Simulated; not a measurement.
# Li3SeF (model cell, started as antiperovskite): phonon inputs changed, part 2 of 2

Which inputs matter for the phonons of Li3SeF (model cell, started as antiperovskite), and which break the run?

DFT PBE, scalar-relativistic, plane waves, PAW; PAW set soft_1.

So far, highest frequency on the path or at a solved wavevector (cm⁻¹): step 3 (the dispersion) 574.

The structure was built from a prototype and need not be the compound's stable phase.

### 4. Test: a path without a q mesh

The change under test: a path without a q mesh. Against the base run the input also has no typed dielectric and Born tensors and a cap on SCF iterations.

This step: DFT PBE, scalar-relativistic, plane waves, PAW.

input.yaml

```yaml
crystal:
  lattice:
    - [3.9956403211, 0.0, 0.0]
    - [0.0, 3.9956403211, 0.0]
    - [0.0, 0.0, 3.9956403211]
  atoms:
    - { symbol: Se, position: [0.0, 0.0, 0.0] }
    - { symbol: F, position: [0.5, 0.5, 0.5] }
    - { symbol: Li, position: [0.5, 0.5, 0.0] }
    - { symbol: Li, position: [0.5, 0.0, 0.5] }
    - { symbol: Li, position: [0.0, 0.5, 0.5] }
kpoints:
  mp_grid: { grid: [12, 12, 12] }
hamiltonian:
  xc: pbe
  pseudopotentials: { kind: paw, paw: { folder: soft_1 } }
scf:
  occupations: { method: fixed }
  max_iter: 80
output:
  eigenvalues: true
phonons:
  method: dfpt
  qpath: { path: [[0, 0, 0], [0.5, 0, 0]], npoints: 10 }
```

The run is started by

```console
$ dft run input.yaml --threads 8 --pin off --max-ram 16384MiB --backend cpu --events-out ev --progress --plain --runs-dir out
```

Numbers of over 12 decimals in the logs are rounded to 6 here.

The program printed:

```text
Error: invalid value for `phonons.qpath`: set with method: dfpt but no qmesh — the dispersion is interpolated from the force constants that qmesh's solves give; without qmesh the run has at most the zone centre's force constants, and it interpolates nothing from them; set qmesh ([4, 4, 4], say), the mesh of wave vectors that is solved, alongside qpath
```

Elapsed: 0.02 s, on 8 threads of Arm Neoverse V1, shared host; peak memory 0.032 GiB.

The input was rejected at the start.

The program's message: “Error: invalid value for `phonons.qpath`: set with method: dfpt but no qmesh — the dispersion is interpolated from the force constants that qmesh's solves give; without qmesh the run has at most the z …”

The fault put into the input: a path without a q mesh.

### 5. Test: a typed displacement of 0.03 Å

The change under test: a typed displacement of 0.03 Å. A short step drowns in force noise and a long one picks up anharmonic terms. Against the base run the input also has finite displacements, to which this key belongs, in place of linear response, in the unit cell and no typed dielectric and Born tensors.

This step: DFT PBE, scalar-relativistic, plane waves, PAW; PAW set soft_1.

input.yaml: that of step 4 with these lines changed.

```diff
@@ -18,3 +18,2 @@
   occupations: { method: fixed }
-  max_iter: 80
 output:
@@ -22,3 +21,4 @@
 phonons:
-  method: dfpt
-  qpath: { path: [[0, 0, 0], [0.5, 0, 0]], npoints: 10 }
+  method: fd
+  supercell: [1, 1, 1]
+  amplitude: 0.03
```

The program printed:

```text
[...]
Crystal: 5 atoms, lattice volume = 63.791 Å³
Basis set: ecut = 420 eV, 1237 PW (Γ), exchange–correlation on 54×54×54 points (8 copies of the dense FFT grid, shifted against one another)
Bands: 21, of which v1, the nominal top of the filled ones, is band 16 counted from 1 (15 counted from 0)
Symmetry: 48 space group operations
k-points: 84 of 1728
[...]
SCF iter   1: F=—  HF=-6902.657868 eV  |F-HF|=—  |Δ(HF+E_count)|=         —  Δρ=1.78e-1  dr2=1.96e1  ethr=3.10e-3  ⟨swp⟩=4.0  Hψ=7000  notcnv=0  defer=114
[...]
SCF iter  10: F=-6898.176983 eV  HF=-6898.176983 eV  |F-HF|=6.73e-11  |Δ(HF+E_count)|=   8.00e-9  Δρ=1.22e-6  dr2=7.15e-10  ethr=3.13e-12  ⟨swp⟩=8.3  Hψ=10206  notcnv=0
SCF 1 converged in 10 iterations: F = -6898.176983 eV  dr2 = 7.15e-10
[...]
Symmetry: 6 space group operations
k-points: 189 of 1728 (time reversal used)
[...]
iter 1 solved again at ethr=2.78e-5 eV; its pass at ethr=3.10e-3 eV (dr2=8.90e-3 eV) is discarded
[...]
SCF iter   9: F=-6898.175784 eV  HF=-6898.175784 eV  |F-HF|=2.36e-11  |Δ(HF+E_count)|=  4.91e-11  Δρ=2.12e-7  dr2=2.39e-11  ethr=1.00e-12  ⟨swp⟩=4.0  Hψ=13705  notcnv=0
SCF 2 converged in 9 iterations: F = -6898.175784 eV  dr2 = 2.39e-11
[...]
SCF iter   8: F=-6898.175171 eV  HF=-6898.175171 eV  |F-HF|=7.19e-11  |Δ(HF+E_count)|=  6.55e-11  Δρ=3.57e-7  dr2=3.36e-11  ethr=1.00e-12  ⟨swp⟩=4.0  Hψ=13753  notcnv=0
SCF 3 converged in 8 iterations: F = -6898.175171 eV  dr2 = 3.36e-11
Symmetry: 2 space group operations
k-points: 476 of 1728 (time reversal used)
[...]
SCF iter   9: F=-6898.176129 eV  HF=-6898.176129 eV  |F-HF|=1.82e-12  |Δ(HF+E_count)|=  2.64e-11  Δρ=1.00e-7  dr2=4.84e-12  ethr=1.00e-12  ⟨swp⟩=4.0  Hψ=34351  notcnv=0
SCF 4 converged in 9 iterations: F = -6898.176129 eV  dr2 = 4.84e-12
SCF converged after 10 iterations
Free energy (F): -6898.176983 eV
[...]
Internal energy: -6898.176983 eV  (E = F + TS)
E sigma→0 (E₀):  -6898.176983 eV
Fermi energy:    5.010356 eV
[...]
--- Band table (eV; the first three rows and the last of 84) ---
  k-point 0: bands = [... 12 lower, -1.1341, 4.3528, 4.3528, 4.3528, 8.7586, 10.6126, 10.6126, 14.9621, ... 1 higher]
  k-point 1: bands = [... 12 lower, -1.1120, 4.1447, 4.3618, 4.3618, 8.8940, 10.5765, 10.8597, 14.4741, ... 1 higher]
  k-point 2: bands = [... 12 lower, -1.0488, 3.6532, 4.3868, 4.3868, 9.1632, 10.4818, 11.5984, 13.5431, ... 1 higher]
  k-point 83: bands = [... 12 lower, -0.8031, 2.3096, 2.3096, 2.3096, 11.1859, 11.1859, 11.1859, 11.7224, ... 1 higher]
--- Phonons: 3 displaced members + reference (amplitude 0.03 Å, Σ member SCF iterations 26) ---
  symmetry images taken by strict's conditions (phonons.symmetry_images: auto; settled by no image being taken that strict refuses)
  ASR residual: 2.949e-3 → 0.000e0 eV/Å²; symmetrization residual: 3.116e-4 eV/Å²
  largest component of a force at the reference: 6.8e-29 eV/Å
  ASR residual per site (eV/Å²): 6.07e-4 2.73e-3 2.95e-3 2.95e-3 2.95e-3
[...]
```

It took 20 s on 8 threads; peak memory 0.96 GiB; 2.5 min of CPU time.

This step gave:

```
sum-rule residual before enforcement                    : 0.002949 eV/Å²
highest optical mode at the zone centre (no LO-TO term) : 397.9 cm⁻¹
lowest optical zone-centre mode                         : 149.7 cm⁻¹
```

Without the LO-TO term. Patterns of degenerate modes are one choice out of their space. The modes at Γ (shares of kinetic energy by element, %):

```
mode  frequency (cm⁻¹)  symmetry  Se %  F %  Li %
   1               0.0  acoustic    66   16    18
   2               0.0  acoustic    66   16    18
   3               0.0  acoustic    66   16    18
   4             149.7       T1u    30   11    59
   5             149.7       T1u    30   11    59
   6             149.7       T1u    30   11    59
   7             193.1       T2u     0    0   100
   8             193.1       T2u     0    0   100
   9             193.1       T2u     0    0   100
  10             268.3       T1u     3   71    26
  11             268.3       T1u     3   71    26
  12             268.3       T1u     3   71    26
  13             397.9       T1u     0    3    97
  14             397.9       T1u     0    3    97
  15             397.9       T1u     0    3    97
```

With finite displacements and a typed displacement of 0.03 Å in place of linear response, the modes at Γ move by up to 0.2 cm⁻¹.

### 6. Outcome

```yaml
highest_optical_mode_at_the_zone_centre_no_lo_to_term_base: 398 cm⁻¹
lowest_optical_zone_centre_mode_base: 149 cm⁻¹
highest_optical_mode_at_the_zone_centre_no_lo_to_term_a_typed_displacement_of_0p03_a: 398 cm⁻¹
lowest_optical_zone_centre_mode_a_typed_displacement_of_0p03_a: 150 cm⁻¹
```

**Reading.** With a path without a q mesh the run was refused at the start: a path without a q mesh. With finite displacements and a typed displacement of 0.03 Å in place of linear response, the modes at Γ move by up to 0.2 cm⁻¹. The starting cell was built on a prototype and not taken from a measurement, so the phase need not exist. These are harmonic frequencies at zero temperature: anharmonic shifts, linewidths and thermal expansion are left out.

[Logs are printed without paths, hosts, clocks, repeated set-up lines and the standing remarks that a program may print on its own settings, such as how far it seeks lower states.]

[Hosts, paths, dates, database ids (printed as entryN), source tags and the programs' standing remarks are cut or masked in the printed files.]
